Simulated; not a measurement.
**How fast states decay through Cs2PbI2Br2**

Aim: relax a made-up compound, Cs2PbI2Br2, and see how good a tunnel barrier it would be. It is built by putting Br for Cl in the Cs2PbI2Cl2 structure of space group I4/mmm, with the volume rescaled by atomic radii. The parent structure comes from the Materials Project.

Method: PBEsol DFT, plane waves, PAW files, in the first sound run; inputs show where later runs differ.

The structure was built from a prototype and need not be the compound's stable phase.

### 1. Set-up

Symmetry: I4/mmm, No. 139, tetragonal system. The conventional cell has a = 5.856 Å, b = 5.856 Å, c = 19.783 Å, α = 90.00°, β = 90.00°, γ = 90.00°. Nearest to Cs lie 4 Br at 3.91 Å and 5 I at 4.00 to 4.20 Å. Nearest to Pb lie 4 Br at 2.93 Å and 2 I at 3.29 Å. Nearest to I lie 1 Pb at 3.29 Å and 5 Cs at 4.00 to 4.20 Å. Nearest to Br lie 2 Pb at 2.93 Å and 4 Cs at 3.91 Å. It derives from Cs2PbI2Cl2. Br for Cl in the Cs2PbI2Cl2 structure of space group I4/mmm. Farther neighbours and most contacts between anions are not listed.

### 2. Cell and atoms at rest

The substituted atoms don't fit the parent's cell, so cell and atoms relax together. A small smearing keeps the run stable in case the gap closes on the way.

input.yaml

```yaml
crystal:
  lattice:
    - [-2.9279496277, 2.9279496277, 9.8916329198]
    - [2.9279496277, -2.9279496277, 9.8916329198]
    - [2.9279496277, 2.9279496277, -9.8916329198]
  atoms:
    - { symbol: Cs, position: [0.368645, 0.368645, 0.0] }
    - { symbol: Cs, position: [0.631355, 0.631355, 0.0] }
    - { symbol: Pb, position: [0.0, 0.0, 0.0] }
    - { symbol: I, position: [0.166328, 0.166328, 0.0] }
    - { symbol: I, position: [0.833672, 0.833672, 0.0] }
    - { symbol: Br, position: [0.5, 0.0, 0.5] }
    - { symbol: Br, position: [0.0, 0.5, 0.5] }
kpoints:
  mp_grid: { grid: [6, 6, 6] }
scf:
  occupations: { method: gaussian, width: 0.03 }
hamiltonian:
  xc: pbesol
output:
  forces: true
  stress: true
relax:
  f_tol: 0.02
  max_steps: 60
  cell: {}
```

Launch:

```
dft run input.yaml --threads 2 --pin off --max-ram 4096MiB --backend cpu --events-out ev --progress --plain --runs-dir out
```

Numbers of over 12 decimals in the logs are rounded to 6 here.

Log:

```text
basis.fft_grid_basis auto: the FFT boxes are laid along the combinations [[1, 0, 1], [0, 1, 1], [0, 0, 1]] of the cell's own vectors, 5.856, 5.856 and 10.723 Å long. The dense box has 40×40×72 points. Along the cell's own vectors, as sized, it would have 72×72×72, 3.24 times as many. Of the 16 symmetry operations that the crystal satisfies within crystal.symmetry.tolerance (time reversal apart; of a slab, those that  [...]
Engine: dft, aarch64-unknown-linux-gnu
Pseudopotentials: kind: paw
Pseudopotential: Cs, paw, valence charge 9, recommended cutoff 420 eV (normal), Cs.paw
Pseudopotential: Pb, paw, valence charge 14, recommended cutoff 420 eV (normal), Pb.paw
Pseudopotential: I, paw, valence charge 17, recommended cutoff 420 eV (normal), I.paw
Pseudopotential: Br, paw, valence charge 7, recommended cutoff 420 eV (normal), Br.paw
Functional definition: PBEsol
  exchange = pbesol_x
  correlation = pbesol_c
Crystal: 7 atoms, lattice volume = 339.199 Å³
Basis set: ecut = 420 eV, 6609 PW (Γ), FFT grids on a1+a3, a2+a3, a3, exchange–correlation on 80×80×144 points (8 copies of the dense FFT grid, shifted against one another)
Bands: 48, of which v1, the nominal top of the filled ones, is band 40 counted from 1 (39 counted from 0)
Symmetry: 16 space group operations
Space group: I4/mmm (ITA 139), of the structure as read, at distance tolerance 7.0e-5 Å
k-points: 30 of 216
Non-local potential: Cs, projectors of the file, l = 0: 3, l = 1: 2, l = 2: 2, l = 3: 2
Non-local potential: Pb, projectors of the file, l = 0: 2, l = 1: 2, l = 2: 2, l = 3: 2
Non-local potential: I, projectors of the file, l = 0: 2, l = 1: 2, l = 2: 2, l = 3: 2
Non-local potential: Br, projectors of the file, l = 0: 2, l = 1: 2, l = 2: 2
PAW form: soft (Blöchl's): semilocal exchange-correlation on the pseudo side does not see the compensation charge
PAW frozen core: Cs, regenerated for the run's functional, and the local potential with it (the file was generated under x = pbe(κ = 0.804, μ = 0.219515), c = pbe(β = 0.066725))
PAW frozen core: Pb, regenerated for the run's functional, and the local potential with it (the file was generated under x = pbe(κ = 0.804, μ = 0.219515), c = pbe(β = 0.066725))
PAW frozen core: I, regenerated for the run's functional, and the local potential with it (the file was generated under x = pbe(κ = 0.804, μ = 0.219515), c = pbe(β = 0.066725))
PAW frozen core: Br, regenerated for the run's functional, and the local potential with it (the file was generated under x = pbe(κ = 0.804, μ = 0.219515), c = pbe(β = 0.066725))
PAW one-centre angular grid: Cs, 194 points (default); XC on 64 Gauss nodes
PAW one-centre angular grid: Pb, 590 points (default); XC on 64 Gauss nodes
PAW one-centre angular grid: I, 590 points (default); XC on 64 Gauss nodes
PAW one-centre angular grid: Br, 110 points (default); XC on 64 Gauss nodes
Initial density: superposition of atomic densities (neutral atoms: chi_scale 0, normalization atom), corrected by the library's trained network
Initial wavefunctions: pseudopotential atomic-orbital guess
Functional: x = pbesol(κ = 0.804, μ = 0.123457), c = pbesol(β = 0.046)
SCF iter   1: F=—  HF=-43273.081435 eV  |F-HF|=—  |Δ(HF+E_count)|=         —  Δρ=1.59e-3  dr2=1.65e-2  ethr=1.77e-3  ⟨swp⟩=13.6  Hψ=8082  notcnv=0  defer=7
preconditioner: auto → Resta (q_TF=auto, 2.145 Å⁻¹)  ε∞=2.9  [insulator: Δε(μ)=1.966 eV  Ē_g=10.006 eV  σ=0.030 eV  W_gap=1.00  n_scr=50 (ndim 8)  ℏωp=13.7 eV  f_vac=0.135  D(μ)=0.00/eV (n_scr^D=0)  ε∞_Penn≈2.9]
SCF iter   2: F=—  HF=-43273.077754 eV  |F-HF|=—  |Δ(HF+E_count)|=   3.68e-3  Δρ=9.16e-4  dr2=3.08e-3  ethr=2.06e-5  ⟨swp⟩=3.2  Hψ=2852  notcnv=0  defer=67
SCF iter   3: F=—  HF=-43273.077931 eV  |F-HF|=—  |Δ(HF+E_count)|=   1.77e-4  Δρ=2.40e-4  dr2=1.97e-4  ethr=3.85e-6  ⟨swp⟩=2.0  Hψ=2685  notcnv=0  defer=67
SCF iter   4: F=—  HF=-43273.077946 eV  |F-HF|=—  |Δ(HF+E_count)|=   1.56e-5  Δρ=9.07e-5  dr2=3.85e-5  ethr=2.47e-7  ⟨swp⟩=2.0  Hψ=2565  notcnv=0  defer=67
SCF iter   5: F=—  HF=-43273.077943 eV  |F-HF|=—  |Δ(HF+E_count)|=   3.34e-6  Δρ=1.54e-5  dr2=1.37e-6  ethr=4.81e-8  ⟨swp⟩=2.0  Hψ=1977  notcnv=0  defer=67
SCF iter   6: F=—  HF=-43273.077944 eV  |F-HF|=—  |Δ(HF+E_count)|=   1.65e-6  Δρ=5.06e-6  dr2=1.15e-7  ethr=1.72e-9  ⟨swp⟩=2.0  Hψ=2057  notcnv=0  defer=67
SCF iter   7: F=-43273.077945 eV  HF=-43273.077945 eV  |F-HF|=8.11e-9  |Δ(HF+E_count)|=   1.72e-7  Δρ=1.12e-6  dr2=5.89e-9  ethr=1.25e-10  ⟨swp⟩=4.9  Hψ=4996  notcnv=0
SCF 1 converged in 7 iterations: F = -43273.077945 eV  dr2 = 5.89e-9
  greatest PAW one-centre occupation: 0.999 electrons in one spin orbital (limit 2), on the I atom at site 4 (counted from 0), in its partial waves of l = 2
relax step   1: F+E_penalty+E_count = -43273.07794463 eV  Δ(F+E_penalty+E_count) = +0.000e0 eV  max|allowed force component| = 2.377e-1 eV/Å  Δτ_max = 0.0000 Å  P = -0.603 GPa  Ω = 339.199 Å³  (7 SCF iters, dr2 threshold 1.00e-7 eV, accepted)
Crystal: 7 atoms, lattice volume = 334.089 Å³
Basis set: ecut = 420 eV, 6521 PW (Γ), FFT grids on a1+a3, a2+a3, a3, exchange–correlation on 80×80×144 points (8 copies of the dense FFT grid, shifted against one another)
Initial density: handed on by an earlier stage of this run
Initial wavefunctions: those handed on with the density
iter 1 solved again at ethr=1.15e-5 eV; its pass at ethr=3.10e-3 eV (dr2=9.23e-3 eV) is discarded
SCF iter   1: F=—  HF=-43273.118950 eV  |F-HF|=—  |Δ(HF+E_count)|=         —  Δρ=9.99e-4  dr2=9.73e-3  ethr=1.15e-5  ⟨swp⟩=3.6  Hψ=8744  notcnv=0
preconditioner: auto → Resta (q_TF=auto, 2.150 Å⁻¹)  ε∞=2.9  [insulator: Δε(μ)=1.962 eV  Ē_g=10.048 eV  σ=0.030 eV  W_gap=1.00  n_scr=50 (ndim 8)  ℏωp=13.8 eV  f_vac=0.128  D(μ)=0.00/eV (n_scr^D=0)  ε∞_Penn≈2.9]
SCF iter   2: F=—  HF=-43273.116326 eV  |F-HF|=—  |Δ(HF+E_count)|=   2.62e-3  Δρ=4.16e-4  dr2=1.02e-3  ethr=1.15e-5  ⟨swp⟩=2.3  Hψ=2072  notcnv=0
SCF iter   3: F=—  HF=-43273.116054 eV  |F-HF|=—  |Δ(HF+E_count)|=   2.72e-4  Δρ=1.27e-4  dr2=8.24e-5  ethr=1.27e-6  ⟨swp⟩=2.1  Hψ=2044  notcnv=0
SCF iter   4: F=—  HF=-43273.116024 eV  |F-HF|=—  |Δ(HF+E_count)|=   3.00e-5  Δρ=3.12e-5  dr2=6.81e-6  ethr=1.03e-7  ⟨swp⟩=2.1  Hψ=2183  notcnv=0
SCF iter   5: F=-43273.116031 eV  HF=-43273.116030 eV  |F-HF|=8.40e-7  |Δ(HF+E_count)|=   6.57e-6  Δρ=9.68e-6  dr2=4.61e-7  ethr=8.75e-10  ⟨swp⟩=5.0  Hψ=5944  notcnv=0
SCF 2 converged in 5 iterations: F = -43273.116031 eV  dr2 = 4.61e-7
relax step   2: F+E_penalty+E_count = -43273.11603126 eV  Δ(F+E_penalty+E_count) = -3.809e-2 eV  max|allowed force component| = 8.252e-2 eV/Å  Δτ_max = 0.0280 Å  P = -0.340 GPa  Ω = 334.089 Å³  energy of the carried Pulay correction = +3.113e-4 eV  (5 SCF iters, dr2 threshold 7.00e-7 eV, accepted)
Crystal: 7 atoms, lattice volume = 324.699 Å³
Basis set: ecut = 420 eV, 6343 PW (Γ), FFT grids on a1+a3, a2+a3, a3, exchange–correlation on 80×80×144 points (8 copies of the dense FFT grid, shifted against one another)
iter 1 solved again at ethr=2.66e-5 eV; its pass at ethr=3.10e-3 eV (dr2=2.13e-2 eV) is discarded
SCF iter   1: F=—  HF=-43273.147085 eV  |F-HF|=—  |Δ(HF+E_count)|=         —  Δρ=1.33e-3  dr2=2.27e-2  ethr=2.66e-5  ⟨swp⟩=3.4  Hψ=9082  notcnv=0
preconditioner: auto → Resta (q_TF=auto, 2.160 Å⁻¹)  ε∞=2.9  [insulator: Δε(μ)=1.912 eV  Ē_g=10.095 eV  σ=0.030 eV  W_gap=1.00  n_scr=54 (ndim 8)  ℏωp=14.0 eV  f_vac=0.119  D(μ)=0.00/eV (n_scr^D=0)  ε∞_Penn≈2.9]
SCF iter   2: F=—  HF=-43273.141319 eV  |F-HF|=—  |Δ(HF+E_count)|=   5.77e-3  Δρ=5.66e-4  dr2=3.07e-3  ethr=2.66e-5  ⟨swp⟩=3.5  Hψ=2447  notcnv=0
SCF iter   3: F=—  HF=-43273.140455 eV  |F-HF|=—  |Δ(HF+E_count)|=   8.64e-4  Δρ=1.97e-4  dr2=2.33e-4  ethr=3.83e-6  ⟨swp⟩=2.0  Hψ=2015  notcnv=0
SCF iter   4: F=—  HF=-43273.140417 eV  |F-HF|=—  |Δ(HF+E_count)|=   3.85e-5  Δρ=7.29e-5  dr2=2.74e-5  ethr=2.92e-7  ⟨swp⟩=2.1  Hψ=2597  notcnv=0
SCF iter   5: F=—  HF=-43273.140429 eV  |F-HF|=—  |Δ(HF+E_count)|=   1.21e-5  Δρ=1.80e-5  dr2=1.67e-6  ethr=3.42e-8  ⟨swp⟩=2.0  Hψ=2639  notcnv=0
SCF iter   6: F=-43273.140432 eV  HF=-43273.140432 eV  |F-HF|=4.57e-7  |Δ(HF+E_count)|=   2.86e-6  Δρ=4.61e-6  dr2=1.70e-7  ethr=8.75e-10  ⟨swp⟩=5.0  Hψ=5314  notcnv=0
SCF 3 converged in 6 iterations: F = -43273.140432 eV  dr2 = 1.70e-7
relax step   3: F+E_penalty+E_count = -43273.14043232 eV  Δ(F+E_penalty+E_count) = -2.440e-2 eV  max|allowed force component| = 7.781e-2 eV/Å  Δτ_max = 0.0435 Å  P = +0.061 GPa  Ω = 324.699 Å³  energy of the carried Pulay correction = +8.958e-4 eV  (6 SCF iters, dr2 threshold 7.00e-7 eV, accepted)
[...]
relax step   4: F+E_penalty+E_count = -43273.14338246 eV  Δ(F+E_penalty+E_count) = -2.950e-3 eV  max|allowed force component| = 3.051e-2 eV/Å  Δτ_max = 0.0275 Å  P = +0.023 GPa  Ω = 323.935 Å³  energy of the carried Pulay correction = +9.440e-4 eV  (5 SCF iters, dr2 threshold 3.78e-7 eV, accepted)
[...]
relax step   5: F+E_penalty+E_count = -43273.14438655 eV  Δ(F+E_penalty+E_count) = -1.004e-3 eV  max|allowed force component| = 6.906e-3 eV/Å  Δτ_max = 0.0315 Å  P = +0.002 GPa  Ω = 323.926 Å³  energy of the carried Pulay correction = +9.447e-4 eV  (6 SCF iters, dr2 threshold 5.82e-8 eV, accepted)
Initial wavefunctions: pseudopotential atomic-orbital guess (no wavefunctions were taken with the density)
iter 1 solved again at ethr=2.79e-7 eV; its pass at ethr=3.10e-3 eV (dr2=2.24e-4 eV) is discarded
SCF iter   1: F=—  HF=-43273.143446 eV  |F-HF|=—  |Δ(HF+E_count)|=         —  Δρ=3.38e-5  dr2=5.95e-7  ethr=2.79e-7  ⟨swp⟩=3.8  Hψ=12086  notcnv=0
preconditioner: auto → Resta (q_TF=auto, 2.161 Å⁻¹)  ε∞=2.6  [insulator: Δε(μ)=1.921 eV  Ē_g=12.029 eV  σ=0.030 eV  W_gap=1.00  n_scr=54 (ndim 8)  ℏωp=15.4 eV  f_vac=0.119  D(μ)=0.00/eV (n_scr^D=0)  ε∞_Penn≈2.6]
SCF iter   2: F=—  HF=-43273.143420 eV  |F-HF|=—  |Δ(HF+E_count)|=   2.52e-5  Δρ=1.73e-5  dr2=1.56e-7  ethr=7.44e-10  ⟨swp⟩=2.8  Hψ=2922  notcnv=0
SCF iter   3: F=—  HF=-43273.143421 eV  |F-HF|=—  |Δ(HF+E_count)|=   3.16e-7  Δρ=1.93e-6  dr2=6.31e-9  ethr=1.95e-10  ⟨swp⟩=2.0  Hψ=2627  notcnv=0
SCF iter   4: F=—  HF=-43273.143421 eV  |F-HF|=—  |Δ(HF+E_count)|=   2.95e-9  Δρ=5.57e-7  dr2=4.36e-10  ethr=7.89e-12  ⟨swp⟩=2.0  Hψ=2280  notcnv=0
SCF iter   5: F=-43273.143421 eV  HF=-43273.143421 eV  |F-HF|=1.38e-10  |Δ(HF+E_count)|=  9.09e-10  Δρ=8.87e-8  dr2=5.13e-11  ethr=1.00e-12  ⟨swp⟩=5.0  Hψ=5898  notcnv=0
SCF 6 converged in 5 iterations: F = -43273.143421 eV  dr2 = 5.13e-11
relax step   6: F+E_penalty+E_count = -43273.14342064 eV  Δ(F+E_penalty+E_count) = +9.659e-4 eV  max|allowed force component| = 6.890e-3 eV/Å  Δτ_max = 0.0000 Å  P = +0.002 GPa  Ω = 323.926 Å³  stress off target by 2.83e-2 GPa  SCF on the basis re-selected at this cell (its energy is not comparable with the rows above)  (5 SCF iters)
basis re-selected at this cell: Δ(F+E_penalty+E_count) = +9.659e-4 eV, ΔP = +0.000 GPa vs the last step (what re-selecting the basis moved, of the pressure what is left beyond the Pulay correction that the steps carried, after the strain that the cell walked since its last selection, with what the two solves' SCF thresholds leave and, on support functions, any second-order correction that the steps lacked; it is no m [...]
SCF converged after 5 iterations
Free energy (F): -43273.143421 eV
Harris-Foulkes:  -43273.143421 eV  (|F-HF|=1.38e-10)
Internal energy: -43273.143421 eV  (E = F + TS)
E sigma→0 (E₀):  -43273.143421 eV
Fermi energy:    4.369905 eV
--- Per-component energies (eV) ---
  E_band       = -1093.703749
  E_kinetic    = 1217.589859
  E_local      = -7533.486719  (includes V_loc(G=0)·N_el)
  E_nonlocal   = 378.765861
  E_hartree    = 3463.624527
  E_xc         = -1342.846606
  E_vxc        = -850.592534  (∫ρ·V_xc dr)
  E_paw        = -34099.793891  (= ΣΔE_a)
  E_vpaw       = -1233.229352  (= ΣTr[D̂ρ^β])
  E_aug_tail   = 0.000066  (compensation charges beyond the density's cutoff)
  E_ewald      = -5358.355779
  E_core_change = 1.359262  (= ΣΔE_core)
  E_smearing   = -0.000000  (= −TS)
  E_closure    = 0.000000  (closes the sum)
  Σ components = -43273.143421   (vs F -43273.143421, Δ=0.00e0)
--- Forces (eV/Å), atoms counted from 1 ---
  atom   1  Cs     0.00000000    -0.00000000    -0.00688965
  atom   2  Cs    -0.00000000     0.00000000     0.00688965
  atom   3  Pb    -0.00000000     0.00000000    -0.00000000
  atom   4  I      0.00000000    -0.00000000    -0.00376780
  atom   5  I      0.00000000    -0.00000000     0.00376780
  atom   6  Br     0.00000000     0.00000000     0.00000000
  atom   7  Br     0.00000000     0.00000000     0.00000000
  max |Σ_I F_I| component: 1.30e-18 eV/Å
--- Stress (GPa, compression-positive) ---
        0.016853       0.000000       0.000000
        0.000000       0.016853      -0.000000
        0.000000       0.000000      -0.028254
  P = ⅓ Tr σ = 0.0018 GPa (0.018 kbar)
--- Relaxed structure (5 steps of the walk, 5 accepted, 1 SCFs on fresh bases) ---
  F+E_penalty+E_count = -43273.14342064 eV   max|allowed force component| = 6.890e-3 eV/Å   (the final SCF, on the basis selected at the relaxed cell)
  cell:  # Å, volume = 323.9255 Å³
    - [-2.924589, 2.924589, 9.467942]
    - [2.924589, -2.924589, 9.467942]
    - [2.924589, 2.924589, -9.467942]
  atoms:
    - { symbol: Cs, position: [0.366987, 0.366987, 0] }
    - { symbol: Cs, position: [0.633013, 0.633013, 0] }
    - { symbol: Pb, position: [0, 0, 0] }
    - { symbol: I, position: [0.167587, 0.167587, 0] }
    - { symbol: I, position: [0.832413, 0.832413, 0] }
    - { symbol: Br, position: [0.5, 0, 0.5] }
    - { symbol: Br, position: [0, 0.5, 0.5] }
```

Run time: 58 s. Hardware: 2 threads of Arm Neoverse V2, shared host; peak memory 0.83 GiB; 1.9 min of CPU time.

Step by step:

```csv
step,energy less that of the first step (eV),largest force component (eV/Å),pressure (GPa),volume (Å³)
1,0.0000,0.2377,-0.60,339.20
2,-0.0381,0.0825,-0.34,334.09
3,-0.0625,0.0778,0.06,324.70
4,-0.0654,0.0305,0.02,323.94
5,-0.0664,0.0069,0.00,323.93
6*,-0.0655,0.0069,0.00,323.93
```

Relaxation steps marked * repeat the geometry before them on a plane-wave basis chosen anew for their cell, so energy and pressure can jump there.

Forces are held to the 16 operations that the run works with; a distortion that breaks them can't arise in this run.

```csv
"conventional cell, symmetrised",before,after,change
a (Å),5.856,5.849,-0.1 %
b (Å),5.856,5.849,-0.1 %
c (Å),19.783,18.936,-4.3 %
volume (Å³/atom),48.46,46.28,-4.5 %
```

The atoms that moved most (Å, as changes of fractional coordinates times the final cell):

```csv
atom,dx,dy,dz,length
Cs1,0.000,0.000,-0.031,0.031
Cs2,0.000,0.000,0.031,0.031
I5,0.000,0.000,-0.024,0.024
I4,0.000,0.000,0.024,0.024
```

This step gave:

```yaml
free_energy: -43273.1434 eV
fermi_energy: 4.370 eV
pressure: 0.001818 GPa
```

The largest force component on a free atom ends at 0.0069 eV/Å.

### 3. Band edges

The energy window and the wavevectors of the next steps follow from the band edges, so these are searched first, off the mesh as well.

input.yaml

```yaml
crystal:
  lattice:
    - [-2.9245886412, 2.9245886412, 9.4679415882]
    - [2.9245886412, -2.9245886412, 9.4679415882]
    - [2.9245886412, 2.9245886412, -9.4679415882]
  atoms:
    - { symbol: Cs, position: [0.3669867082, 0.3669867082, 0.0] }
    - { symbol: Cs, position: [0.6330132918, 0.6330132918, 0.0] }
    - { symbol: Pb, position: [0.0, 0.0, 0.0] }
    - { symbol: I, position: [0.167587416, 0.167587416, 0.0] }
    - { symbol: I, position: [0.832412584, 0.832412584, 0.0] }
    - { symbol: Br, position: [0.5, 0.0, 0.5] }
    - { symbol: Br, position: [0.0, 0.5, 0.5] }
kpoints:
  mp_grid: { grid: [6, 6, 6] }
  band_path: { path: [VBM, CBM], npoints: 30 }
scf:
  occupations: { method: fixed }
hamiltonian:
  xc: pbesol
output:
  eigenvalues: true
  write_potential: true
  write_density: true
  volumetric_format: npy
```

Log:

```text
[...]
Crystal: 7 atoms, lattice volume = 323.926 Å³
Basis set: ecut = 420 eV, 6311 PW (Γ), FFT grids on a1−a2, a2, a1+a3
Bands: 48, of which v1, the nominal top of the filled ones, is band 40 counted from 1 (39 counted from 0)
Symmetry: 16 space group operations
[...]
k-points: 30 of 216
[...]
SCF iter   1: F=—  HF=-43273.145199 eV  |F-HF|=—  |Δ(HF+E_count)|=         —  Δρ=1.60e-3  dr2=1.17e-2  ethr=1.77e-3  ⟨swp⟩=6.0  Hψ=5338  notcnv=0  defer=159
[...]
SCF iter   6: F=-43273.143520 eV  HF=-43273.143520 eV  |F-HF|=9.67e-8  |Δ(HF+E_count)|=   1.00e-6  Δρ=4.30e-6  dr2=7.61e-8  ethr=1.25e-10  ⟨swp⟩=19.6  Hψ=8754  notcnv=0
SCF 1 converged in 6 iterations: F = -43273.143520 eV  dr2 = 7.61e-8
[...]
NSCF: frozen V_eff on 30 k-points
[...]
SCF converged after 6 iterations
Free energy (F): -43273.143520 eV
[...]
Internal energy: -43273.143520 eV  (E = F + TS)
E sigma→0 (E₀):  -43273.143520 eV
Fermi energy:    3.409346 eV
[...]
--- Band table (eV; the first three rows and the last of 30) ---
  k-point 0: bands = [... 36 lower, 2.3186, 2.4386, 2.5815, 2.5815, 6.8565, 7.4104, 8.0675, 8.0782, ... 4 higher]
  k-point 1: bands = [... 36 lower, 2.3193, 2.3644, 2.5459, 2.6164, 7.2201, 7.4256, 8.0006, 8.1472, ... 4 higher]
  k-point 2: bands = [... 36 lower, 2.3009, 2.4644, 2.4888, 2.9018, 6.4655, 6.4675, 6.8110, 8.3752, ... 4 higher]
  k-point 29: bands = [... 36 lower, 2.3843, 2.5078, 2.5078, 2.6946, 7.0628, 7.5501, 7.5750, 7.7460, ... 4 higher]
```

It took 31 s on 2 threads; peak memory 0.78 GiB; 61 s of CPU time.

This step gave:

| Item | Value |
| --- | --- |
| free energy | -43273.1435 eV |
| Fermi energy | 3.409 eV |
| gap on the k-mesh | 1.921 eV |
| gap on path | 1.921 eV, by band count; negative where bands overlap |
| direct gap on path | 1.921 eV |
| edge places on path | 0, 0 1/A along the path |

Levels at VBM (eV): -7.67, -7.64, -7.62, -7.60, -7.58, -7.56, -2.81, -2.23, -2.23, -2.18, -2.05, -1.59, -1.32, -1.25, -1.12, -1.04, -0.79, 0.00, 1.92, 2.04, 3.17, 5.18, 5.20, 5.29, 5.50, 5.84.

The searched edges give 1.92 eV, as on the mesh.

(Continued in part 2 of 2.)

[Logs are printed without paths, hosts, clocks, repeated set-up lines and the standing remarks that a program may print on its own settings, such as how far it seeks lower states.]

[Hosts, paths, dates, database ids (printed as entryN), source tags and the programs' standing remarks are cut or masked in the printed files.]
